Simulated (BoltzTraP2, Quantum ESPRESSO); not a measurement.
**YSb (invented, zincblende type): deformation potentials from strained cells**

What does a small strain do to the gap and valleys of YSb (invented, zincblende type)? The cell was relaxed beforehand at this level; its volume lies 25.5 % under that of the starting entry.

Main program and level: Quantum ESPRESSO 7.5; DFT PBE, scalar-relativistic, plane waves, SSSP efficiency pseudopotentials.

**1. The starting structure**

The structure is cubic, space group F-43m (No. 216). Conventional cell: a = 6.950 Å, b = 6.950 Å, c = 6.950 Å, α = 90.00°, β = 90.00°, γ = 90.00°. Y has 4 Sb at 3.01 Å nearest. Sb has 4 Y at 3.01 Å nearest. Farther neighbours are not listed.

**2. Ground state**

The self-consistent density of the unstrained cell, on which its band runs build.

scf.in reads:

```
&CONTROL
  calculation = 'scf'
  prefix      = 'x'
  outdir      = './tmp'
  pseudo_dir  = './pseudo'
  tprnfor     = .true.
  tstress     = .true.
/
&SYSTEM
  ibrav       = 0
  nat         = 2
  ntyp        = 2
  ecutwfc     = 45.0
  ecutrho     = 360.0
  occupations = 'fixed'
  nbnd        = 15
/
&ELECTRONS
  conv_thr         = 1.0d-12
  mixing_beta      = 0.7
  electron_maxstep = 100
/
ATOMIC_SPECIES
 Y      88.9058  Y.upf
 Sb    121.7600  Sb.upf
CELL_PARAMETERS angstrom
     0.000000000    3.474765682    3.474765682
     3.474765682    0.000000000    3.474765682
     3.474765682    3.474765682    0.000000000
ATOMIC_POSITIONS crystal
 Y      0.000000000   0.000000000   0.000000000
 Sb     0.250000000   0.250000000   0.250000000
K_POINTS automatic
 6 6 6 0 0 0
```

The run is started by

```bash
> OMP_NUM_THREADS=1 mpirun -n 4 pw.x -nk 4 -in scf.in > scf.out
```

The log of the run:

```text
Program PWSCF v.7.5

     This program is part of the open-source Quantum ESPRESSO suite
     for quantum simulation of materials; please cite
         "P. Giannozzi et al., J. Phys.:Condens. Matter 21 395502 (2009);
         "P. Giannozzi et al., J. Phys.:Condens. Matter 29 465901 (2017);
         "P. Giannozzi et al., J. Chem. Phys. 152 154105 (2020);
     in publications or presentations arising from this work. More details at

     Message from routine setup:
[...]
Computing stress (Cartesian axis) and pressure

     negative rho (up, down):  4.255E-02 0.000E+00
          total   stress  (Ry/bohr**3)                   (kbar)     P=       -1.17
  -0.00000793  -0.00000000  -0.00000000           -1.17       -0.00       -0.00
  -0.00000000  -0.00000793   0.00000000           -0.00       -1.17        0.00
  -0.00000000   0.00000000  -0.00000793           -0.00        0.00       -1.17

     Writing all to output data dir ./tmp/x.save/ :
     XML data file, charge density, pseudopotentials, collected wavefunctions

   JOB DONE.
[key lines of the parts left out:]
!    total energy              =    -272.54481300 Ry
convergence has been achieved in  15 iterations
```

Elapsed: 12 s, on 4 MPI ranks of Arm Neoverse V1, shared host; peak memory 0.13 GiB.

Numbers from this step:

```
free energy                  : -3708.1611 eV
energy per atom              : -1854.0805 eV
volume per atom              : 41.95 Å³
pressure                     : -0.1170 GPa
gap on the ground-state mesh : 1.469 eV
```

At this level the gap is 1.47 eV on the k-mesh of the self-consistent run, which can miss the band edges.

**3. Curvature at the band edges**

Central differences along 13 directions give the curvature at each extremum. Two step lengths are used, which the caption names.

bands.in reads:

```
&CONTROL
  verbosity = 'high'
  calculation = 'bands'
  prefix      = 'x'
  outdir      = './tmp'
  pseudo_dir  = './pseudo'
/
&SYSTEM
  nbnd = 21
  ibrav       = 0
  nat         = 2
  ntyp        = 2
  ecutwfc     = 45.0
  ecutrho     = 360.0
  occupations = 'fixed'
/
&ELECTRONS
  diago_full_acc = .true.
  diago_thr_init = 1.0d-9
  conv_thr         = 1.0d-12
  mixing_beta      = 0.7
  electron_maxstep = 100
/
ATOMIC_SPECIES
 Y      88.9058  Y.upf
 Sb    121.7600  Sb.upf
CELL_PARAMETERS angstrom
     0.000000000    3.474765682    3.474765682
     3.474765682    0.000000000    3.474765682
     3.474765682    3.474765682    0.000000000
ATOMIC_POSITIONS crystal
 Y      0.000000000   0.000000000   0.000000000
 Sb     0.250000000   0.250000000   0.250000000
K_POINTS crystal
 106
   0.000000000 -0.500000000 -0.500000000 1
   0.000000000 -0.477878955 -0.477878955 1
   0.022121045 -0.500000000 -0.477878955 1
   0.022121045 -0.477878955 -0.500000000 1
   0.015641941 -0.484358059 -0.468716118 1
  -0.015641941 -0.484358059 -0.500000000 1
   0.015641941 -0.468716118 -0.484358059 1
  -0.015641941 -0.500000000 -0.484358059 1
      [... 98 more points cut here ...]
```

The run is started by

```bash
> OMP_NUM_THREADS=1 mpirun -n 4 pw.x -nk 4 -in bands.in > bands.out
```

The log of the run:

```text
[banner, memory and clock lines left out]
Program PWSCF v.7.5

     Atomic positions and unit cell read from directory:
     ./tmp/x.save/

     Message from routine setup:
     using ibrav=0 with symmetry is DISCOURAGED, use correct ibrav instead

     G-vector sticks info

     bravais-lattice index     =            0
     lattice parameter (alat)  =       9.2862  a.u.
     unit-cell volume          =     566.2434 (a.u.)^3
     number of atoms/cell      =            2
     number of atomic types    =            2
     number of electrons       =        26.00
[...]
8.7732   8.7732  12.0825  12.7923  14.8346

          k =-0.7071 0.0313 0.0000 (  2884 PWs)   bands (ev):

[...]
8.7659   8.7983  12.1119  12.7956  14.8225

          k =-0.7071 0.0000 0.0313 (  2884 PWs)   bands (ev):

[...]
8.7659   8.7983  12.1119  12.7956  14.8225

     [... levels at further points cut ...]
          k =-0.6710-0.0361-0.0361 (  2899 PWs)   bands (ev):

   -37.1494 -21.4822 -21.4821 -21.4773 -21.4632 -21.4617 -17.1436 -17.1186
   -17.1181  -1.9439   3.4478   5.2056   5.2408   6.7275   7.9234   8.5494
     8.8217   8.8290  12.0841  12.7929  14.7630

     XML data file, pseudopotentials, collected wavefunctions
```

The job ended after 16 s (4 MPI ranks; peak memory 0.11 GiB; 63 s of CPU time).

Numbers from this step:

```yaml
gap: 1.468 eV
least_direct_gap_at_the_extrema: 1.468 eV
```

Principal masses from central differences at 0.008 and 0.03 1/Å; none where several bands meet, where no mass tensor could be fitted or where the gap at the point is too small for a parabola; 0.04 and 0.08 1/Å away from Γ, where the plane-wave count jumps with k. Band extrema:

```
      band  point  k1    k2    k3  valleys in the zone  degeneracy  E - E_VBM (eV)  direct gap there (eV)  m1 (m_e)  m2 (m_e)  m3 (m_e)  DOS mass of one valley (m_e)  conductivity mass (m_e)  non-parabolicity (1/eV)
conduction      X   0  -0.5  -0.5                    3           1           1.468                  1.468      2.14      3.59      3.59                          3.02                     2.93                        -
   valence      X   0  -0.5  -0.5                    3           2               0                  1.468         -         -         -                             -                        -                        -
```

The refined gap is 1.468 eV, within a few meV of the value on the ground-state mesh. Spin–orbit coupling is left out, and with these heavy atoms it can move the edges and change the masses.

**4. Ground state of the strained cell: uniform, +1 %**

Uniform scaling of the cell gives the volume potentials and the stiffness against it.

The cell differs from the one that the last finished run ended in (a 4.914 → 4.963 Å, b 4.914 → 4.963 Å, c 4.914 → 4.963 Å).

Changes to scf.in since step 2:

```diff
@@ -18,3 +18,3 @@
 &ELECTRONS
-  conv_thr         = 1.0d-12
+  conv_thr         = 1.0d-10
   mixing_beta      = 0.7
@@ -26,5 +26,5 @@
 CELL_PARAMETERS angstrom
-     0.000000000    3.474765682    3.474765682
-     3.474765682    0.000000000    3.474765682
-     3.474765682    3.474765682    0.000000000
+     0.000000000    3.509513339    3.509513339
+     3.509513339    0.000000000    3.509513339
+     3.509513339    3.509513339    0.000000000
 ATOMIC_POSITIONS crystal
```

The run is started by

```bash
> OMP_NUM_THREADS=1 mpirun -n 4 pw.x -nk 4 -in scf.in > scf.out
```

The log of the run:

```text
[banner, memory and clock lines left out]
Program PWSCF v.7.5

     Message from routine setup:
     using ibrav=0 with symmetry is DISCOURAGED, use correct ibrav instead

     G-vector sticks info

     bravais-lattice index     =            0
     lattice parameter (alat)  =       9.3791  a.u.
     unit-cell volume          =     583.4012 (a.u.)^3
     number of atoms/cell      =            2
     number of atomic types    =            2
     number of electrons       =        26.00
[...]
Total force =     0.000000     Total SCF correction =     0.000000

     Computing stress (Cartesian axis) and pressure

     negative rho (up, down):  4.290E-02 0.000E+00
          total   stress  (Ry/bohr**3)                   (kbar)     P=      -11.71
  -0.00007963  -0.00000000  -0.00000000          -11.71       -0.00       -0.00
  -0.00000000  -0.00007963  -0.00000000           -0.00      -11.71       -0.00
  -0.00000000  -0.00000000  -0.00007963           -0.00       -0.00      -11.71

     XML data file, charge density, pseudopotentials, collected wavefunctions
[key lines of the parts left out:]
!    total energy              =    -272.54417868 Ry
convergence has been achieved in  20 iterations
```

The job ended after 17 s (4 MPI ranks; peak memory 0.25 GiB).

The run ends at a pressure of -1.17 GPa.

**5. Strained cell: uniform, +1 %**

The levels at the band extrema in this cell.

bands.in reads:

```
&CONTROL
  verbosity = 'high'
  calculation = 'bands'
  prefix      = 'x'
  outdir      = './tmp'
  pseudo_dir  = './pseudo'
/
&SYSTEM
  nbnd = 20
  ibrav       = 0
  nat         = 2
  ntyp        = 2
  ecutwfc     = 45.0
  ecutrho     = 360.0
  occupations = 'fixed'
/
&ELECTRONS
  diago_full_acc = .true.
  diago_thr_init = 1.0d-9
  conv_thr         = 1.0d-10
  mixing_beta      = 0.7
  electron_maxstep = 100
/
ATOMIC_SPECIES
 Y      88.9058  Y.upf
 Sb    121.7600  Sb.upf
CELL_PARAMETERS angstrom
     0.000000000    3.509513339    3.509513339
     3.509513339    0.000000000    3.509513339
     3.509513339    3.509513339    0.000000000
ATOMIC_POSITIONS crystal
 Y      0.000000000   0.000000000   0.000000000
 Sb     0.250000000   0.250000000   0.250000000
K_POINTS crystal
 6
   0.000000000  0.500000000  0.500000000 1
   0.500000000  0.000000000  0.500000000 1
   0.500000000  0.500000000  0.000000000 1
   0.000000000  0.500000000  0.500000000 1
   0.500000000  0.000000000  0.500000000 1
   0.500000000  0.500000000  0.000000000 1
```

The run is started by

```bash
> OMP_NUM_THREADS=1 mpirun -n 4 pw.x -nk 4 -in bands.in > bands.out
```

The log of the run:

```text
[banner, memory and clock lines left out]
Program PWSCF v.7.5

     Atomic positions and unit cell read from directory:
     ./tmp/x.save/

     Message from routine setup:
     using ibrav=0 with symmetry is DISCOURAGED, use correct ibrav instead

     G-vector sticks info

     bravais-lattice index     =            0
     lattice parameter (alat)  =       9.3791  a.u.
     unit-cell volume          =     583.4012 (a.u.)^3
     number of atoms/cell      =            2
     number of atomic types    =            2
     number of electrons       =        26.00
[...]
8.4240   8.4240  11.6217  12.3580

          k = 0.0000 0.0000 0.7071 (  2954 PWs)   bands (ev):

[...]
8.4240   8.4240  11.6217  12.3580

          k = 0.7071 0.0000 0.0000 (  2954 PWs)   bands (ev):

[...]
8.4240   8.4240  11.6217  12.3580

     [... levels at further points cut ...]
          k = 0.0000 0.0000 0.7071 (  2954 PWs)   bands (ev):

   -37.5172 -21.7497 -21.7497 -21.7456 -21.7326 -21.7313 -17.4968 -17.4750
   -17.4750  -2.1841   3.2161   4.9748   4.9748   6.4704   7.5707   8.2643
     8.4240   8.4240  11.6217  12.3580

     XML data file, pseudopotentials, collected wavefunctions
```

It took 2.5 s on 4 MPI ranks; peak memory 0.25 GiB; 9.8 s of CPU time.

From the highest filled level of the list; bands 1 to 13 are filled. Levels at the listed points:

```
 k1   k2   k3  band 11 (eV)  band 12 (eV)  band 13 (eV)  band 14 (eV)  band 15 (eV)  band 16 (eV)
  0  0.5  0.5        -1.759             0             0         1.496         2.596         3.289
0.5    0  0.5        -1.759             0             0         1.496         2.596         3.289
0.5  0.5    0        -1.759             0             0         1.496         2.596         3.289
  0  0.5  0.5        -1.759             0             0         1.496         2.596         3.289
0.5    0  0.5        -1.759             0             0         1.496         2.596         3.289
0.5  0.5    0        -1.759             0             0         1.496         2.596         3.289
```

**6. Ground state of the strained cell: uniform, -1 %**

The same strain reversed: the difference of the two runs gives the linear term.

The cell differs from the one that the last finished run ended in (a 4.963 → 4.865 Å, b 4.963 → 4.865 Å, c 4.963 → 4.865 Å).

Changes to scf.in since step 4:

```diff
@@ -26,5 +26,5 @@
 CELL_PARAMETERS angstrom
-     0.000000000    3.509513339    3.509513339
-     3.509513339    0.000000000    3.509513339
-     3.509513339    3.509513339    0.000000000
+     0.000000000    3.440018025    3.440018025
+     3.440018025    0.000000000    3.440018025
+     3.440018025    3.440018025    0.000000000
 ATOMIC_POSITIONS crystal
```

The run is started by

```bash
> OMP_NUM_THREADS=1 mpirun -n 4 pw.x -nk 4 -in scf.in > scf.out
```

The log of the run:

```text
[banner, memory and clock lines left out]
Program PWSCF v.7.5

     Message from routine setup:
     using ibrav=0 with symmetry is DISCOURAGED, use correct ibrav instead

     G-vector sticks info

     bravais-lattice index     =            0
     lattice parameter (alat)  =       9.1934  a.u.
     unit-cell volume          =     549.4254 (a.u.)^3
     number of atoms/cell      =            2
     number of atomic types    =            2
     number of electrons       =        26.00
[...]
Total force =     0.000000     Total SCF correction =     0.000000

     Computing stress (Cartesian axis) and pressure

     negative rho (up, down):  4.257E-02 0.000E+00
          total   stress  (Ry/bohr**3)                   (kbar)     P=       10.81
   0.00007346  -0.00000000  -0.00000000           10.81       -0.00       -0.00
  -0.00000000   0.00007346  -0.00000000           -0.00       10.81       -0.00
  -0.00000000  -0.00000000   0.00007346           -0.00       -0.00       10.81

     XML data file, charge density, pseudopotentials, collected wavefunctions
[key lines of the parts left out:]
!    total energy              =    -272.54413071 Ry
convergence has been achieved in  13 iterations
```

The job ended after 10 s (4 MPI ranks; peak memory 0.25 GiB).

The run ends at a pressure of 1.08 GPa.

**7. Strained cell: uniform, -1 %**

Changes to bands.in since step 5:

```diff
@@ -27,5 +27,5 @@
 CELL_PARAMETERS angstrom
-     0.000000000    3.509513339    3.509513339
-     3.509513339    0.000000000    3.509513339
-     3.509513339    3.509513339    0.000000000
+     0.000000000    3.440018025    3.440018025
+     3.440018025    0.000000000    3.440018025
+     3.440018025    3.440018025    0.000000000
 ATOMIC_POSITIONS crystal
```

The run is started by

```bash
> OMP_NUM_THREADS=1 mpirun -n 4 pw.x -nk 4 -in bands.in > bands.out
```

The log of the run:

```text
[banner, memory and clock lines left out]
Program PWSCF v.7.5

     Atomic positions and unit cell read from directory:
     ./tmp/x.save/

     Message from routine setup:
     using ibrav=0 with symmetry is DISCOURAGED, use correct ibrav instead

     G-vector sticks info

     bravais-lattice index     =            0
     lattice parameter (alat)  =       9.1934  a.u.
     unit-cell volume          =     549.4254 (a.u.)^3
     number of atoms/cell      =            2
     number of atomic types    =            2
     number of electrons       =        26.00
[...]
9.1115   9.1115  12.6137  13.2430

          k = 0.0000 0.0000 0.7071 (  2778 PWs)   bands (ev):

[...]
9.1115   9.1115  12.6137  13.2430

          k = 0.7071 0.0000 0.0000 (  2778 PWs)   bands (ev):

[...]
9.1115   9.1115  12.6137  13.2430

     [... levels at further points cut ...]
          k = 0.0000 0.0000 0.7071 (  2778 PWs)   bands (ev):

   -36.7704 -21.2067 -21.2067 -21.2011 -21.1858 -21.1839 -16.7812 -16.7513
   -16.7513  -1.6833   3.6472   5.5363   5.5363   6.9738   8.2414   8.9462
     9.1115   9.1115  12.6137  13.2430

     XML data file, pseudopotentials, collected wavefunctions
```

Elapsed: 2.2 s, on 4 MPI ranks; peak memory 0.25 GiB.

From the highest filled level of the list; bands 1 to 13 are filled. Levels at the listed points:

```
 k1   k2   k3  band 11 (eV)  band 12 (eV)  band 13 (eV)  band 14 (eV)  band 15 (eV)  band 16 (eV)
  0  0.5  0.5        -1.889             0             0         1.437         2.705          3.41
0.5    0  0.5        -1.889             0             0         1.437         2.705          3.41
0.5  0.5    0        -1.889             0             0         1.437         2.705          3.41
  0  0.5  0.5        -1.889             0             0         1.437         2.705          3.41
0.5    0  0.5        -1.889             0             0         1.437         2.705          3.41
0.5  0.5    0        -1.889             0             0         1.437         2.705          3.41
```

**8. Ground state of the strained cell: along z, +1 %**

A stretch along z lowers the symmetry: it can split degenerate edges and shift valleys on the z axis against those on x and y.

The cell differs from the one that the last finished run ended in (a 4.865 → 4.939 Å, b 4.865 → 4.939 Å, c 4.865 → 4.914 Å, γ 60.0 → 59.7°).

Changes to scf.in since step 6:

```diff
@@ -26,5 +26,5 @@
 CELL_PARAMETERS angstrom
-     0.000000000    3.440018025    3.440018025
-     3.440018025    0.000000000    3.440018025
-     3.440018025    3.440018025    0.000000000
+     0.000000000    3.474765682    3.509513339
+     3.474765682    0.000000000    3.509513339
+     3.474765682    3.474765682    0.000000000
 ATOMIC_POSITIONS crystal
```

The run is started by

```bash
> OMP_NUM_THREADS=1 mpirun -n 4 pw.x -nk 4 -in scf.in > scf.out
```

The log of the run:

```text
[banner, memory and clock lines left out]
Program PWSCF v.7.5

     Message from routine setup:
     using ibrav=0 with symmetry is DISCOURAGED, use correct ibrav instead

     G-vector sticks info

     bravais-lattice index     =            0
     lattice parameter (alat)  =       9.3328  a.u.
     unit-cell volume          =     571.9059 (a.u.)^3
     number of atoms/cell      =            2
     number of atomic types    =            2
     number of electrons       =        26.00
[...]
Total force =     0.000000     Total SCF correction =     0.000000

     Computing stress (Cartesian axis) and pressure

     negative rho (up, down):  4.267E-02 0.000E+00
          total   stress  (Ry/bohr**3)                   (kbar)     P=       -4.84
  -0.00003171   0.00000000  -0.00000000           -4.66        0.00       -0.00
   0.00000000  -0.00003171  -0.00000000            0.00       -4.66       -0.00
  -0.00000000   0.00000000  -0.00003530           -0.00        0.00       -5.19

     XML data file, charge density, pseudopotentials, collected wavefunctions
[key lines of the parts left out:]
!    total energy              =    -272.54473511 Ry
convergence has been achieved in  13 iterations
```

It took 14 s on 4 MPI ranks; peak memory 0.25 GiB; 57 s of CPU time.

The run ends at a pressure of -0.48 GPa.

(Part 1 of 3 ends here.)

[Launcher and loader lines and one remark on files are left out of these logs.]

[Logs are printed without paths, hosts, clocks, repeated set-up lines and the standing remarks that a program may print on its own settings, such as how far it seeks lower states.]

[Hosts, paths, dates, database ids (printed as entryN), source tags and the programs' standing remarks are cut or masked in the printed files.]
